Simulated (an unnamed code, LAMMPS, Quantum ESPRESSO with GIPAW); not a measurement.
# From local structure to NMR parameters in Ge3Si13O32

The model is an amorphous germanium-doped silica of 48 atoms, Ge3Si13O32, relaxed by DFT.

```
Ge Si O
1.0
     8.54056    0.05289    0.11529
     0.05289    9.35366    0.57377
     0.11529    0.57377    9.20786
Ge Si O
3 13 32
Direct
  0.74035 0.24258 0.70720
  0.27467 0.88903 0.91608
  0.34803 0.56833 0.03371
  0.78508 0.08736 0.19575
  0.14213 0.58027 0.32337
  0.65498 0.47487 0.46640
  0.26589 0.29695 0.89806
  0.97898 0.86627 0.41551
  0.26470 0.08062 0.42004
  0.85597 0.41562 0.21041
  0.98201 0.07983 0.90325
  0.30568 0.37333 0.54973
  0.49729 0.99134 0.64490
  0.42192 0.08196 0.12062
  0.70662 0.49431 0.91724
  0.73017 0.72563 0.63935
  0.84941 0.07082 0.03193
  0.10609 0.20557 0.91767
  0.58715 0.14070 0.65494
  0.19801 0.51142 0.48591
  0.23086 0.42827 0.99360
  0.89231 0.79633 0.56752
  0.84954 0.95517 0.31104
  0.29340 0.12157 0.24417
  0.89525 0.11996 0.74706
  0.11285 0.97753 0.45272
  0.54823 0.53292 0.00804
  0.05795 0.73634 0.33396
  0.48288 0.40305 0.48493
  0.71289 0.49076 0.29620
  0.78588 0.37019 0.55627
  0.76239 0.62296 0.79173
  0.42231 0.99608 0.48345
  0.40889 0.19960 0.97489
  0.59502 0.07984 0.18903
  0.61028 0.85227 0.67830
  0.30529 0.35639 0.72788
  0.84456 0.46956 0.03647
  0.37738 0.92447 0.07206
  0.64831 0.63246 0.52399
  0.68156 0.34315 0.84876
  0.84161 0.24033 0.24341
  0.07155 0.92410 0.91697
  0.02252 0.46811 0.26436
  0.23709 0.22775 0.49535
  0.34786 0.99028 0.75833
  0.29739 0.60229 0.21285
  0.29853 0.70770 0.89687
```

Atoms are numbered through the whole cell, in this order.

| atom | surroundings | further | mean bond (Å) | bridge angle (°) |
| --- | --- | --- | --- | --- |
| Si4 | Q4 | next 4 Si | 1.628 | 155 |
| Si5 | Q4 | next 1 Ge, 3 Si | 1.637 | 146 |
| Si6 | Q4 | next 1 Ge, 3 Si | 1.631 | 139 |
| Si7 | Q4 | next 1 Ge, 3 Si | 1.625 | 147 |
| Si8 | Q4 | next 4 Si | 1.635 | 153 |
| Si9 | Q4 | next 4 Si | 1.632 | 143 |
| Si10 | Q4 | next 4 Si | 1.631 | 144 |
| Si11 | Q4 | next 2 Ge, 2 Si | 1.625 | 142 |
| Si12 | Q4 | next 4 Si | 1.632 | 151 |
| Si13 | Q4 | next 2 Ge, 2 Si | 1.624 | 145 |
| Si14 | Q4 | next 1 Ge, 3 Si | 1.634 | 140 |
| Si15 | Q4 | next 2 Ge, 2 Si | 1.633 | 147 |
| Si16 | Q4 | next 4 Si | 1.630 | 148 |

Q: Estimate the NMR parameters of these atoms (PBE; GIPAW shieldings, PAW field gradients).

To turn shieldings into shifts, lines fitted to measured solids are used. 29Si: δ = (307.6 − σ) / 1.246, zero at TMS, fitted to 11 measured sites in Al2Si2O5(OH)4, Al2SiO5, BaSiO3, Li2Si2O5, LiAlSi2O6, Mg3Si4O10(OH)2, Na2Si2O5, SiO2 and SrLi2SiO4 and others, with a scatter of 1.4 ppm (standard error over the points kept). Those crystals were relaxed in atoms and cell by the unnamed code on the PAW set used for this model (soft_1). The σ that goes into the line is σ_iso plus the shape term of a spherical sample, 7.0 ppm here. The silicon line rests on four-coordinate oxides alone. Of the shifts, some of 29Si (fitted from -108.5 to -68 ppm) lie beyond the fitted range, where the error can exceed the scatter.

σ_iso holds no macroscopic shape term. These nuclei have spin ½ and no quadrupolar coupling.

| atom | σ_iso (ppm) | span (ppm) | δ_iso (ppm) |
| --- | --- | --- | --- |
| Si4 | 445.4 | 16.3 | -116.2 |
| Si5 | 435.4 | 16.1 | -108.2 |
| Si6 | 425.8 | 24.9 | -100.5 |
| Si7 | 434.3 | 26.0 | -107.3 |
| Si8 | 441.6 | 13.1 | -113.2 |
| Si9 | 432.0 | 13.8 | -105.5 |
| Si10 | 433.5 | 12.4 | -106.7 |
| Si11 | 427.2 | 36.2 | -101.7 |
| Si12 | 440.5 | 18.9 | -112.3 |
| Si13 | 431.8 | 7.5 | -105.4 |
| Si14 | 427.4 | 13.8 | -101.8 |
| Si15 | 435.8 | 9.6 | -108.5 |
| Si16 | 438.6 | 19.4 | -110.8 |

Over the 13 sites of class Q4, δ_iso falls with the mean bridging angle, by 0.96 ppm for each degree (correlation -0.97). A cell this small, quenched at 10 K/ps, samples local units but gives no reliable shares of them. The response used a single k-point, (¼, ¼, ¼). In tests on three oxide cells of about 25 atoms that left errors of 1 to 3.5 ppm on Si and Al, under 1 ppm on B, Li and H and 5 to 12 ppm on O (r.m.s., against a shifted 2×2×2 mesh); other nuclei were not tested. Spans missed by up to 10 ppm on Si and Al and by tens of ppm on O, so none are given for anions. The reference line of 29Si has a scatter of 1.4 ppm.

Wall times in the study that this comes from, which may hold more runs than are used here (PBE, Si13Ge3O32, 48 atoms), on shared hosts:

| program | run | k-mesh | cutoff | hardware | wall time |
| --- | --- | --- | --- | --- | --- |
| unnamed code | SCF and fields at the nuclei | 2×2×2 | 420 eV | 4 threads of Arm Neoverse V1 | 51 s |

Each time is that of one step. Some steps read the files of earlier runs, which need not all be listed here.

[Logs are printed without paths, hosts, clocks, repeated set-up lines and the standing remarks that a program may print on its own settings, such as how far it seeks lower states.]

[Hosts, paths, dates, database ids (printed as entryN), source tags and the programs' standing remarks are cut or masked in the printed files.]

[Where a shifted k mesh is named, it is that of the shielding runs; field gradients and relaxations by the unnamed code can have run on the unshifted mesh.]

[This study's Quantum ESPRESSO runs used a patched development version (8.0dev).]
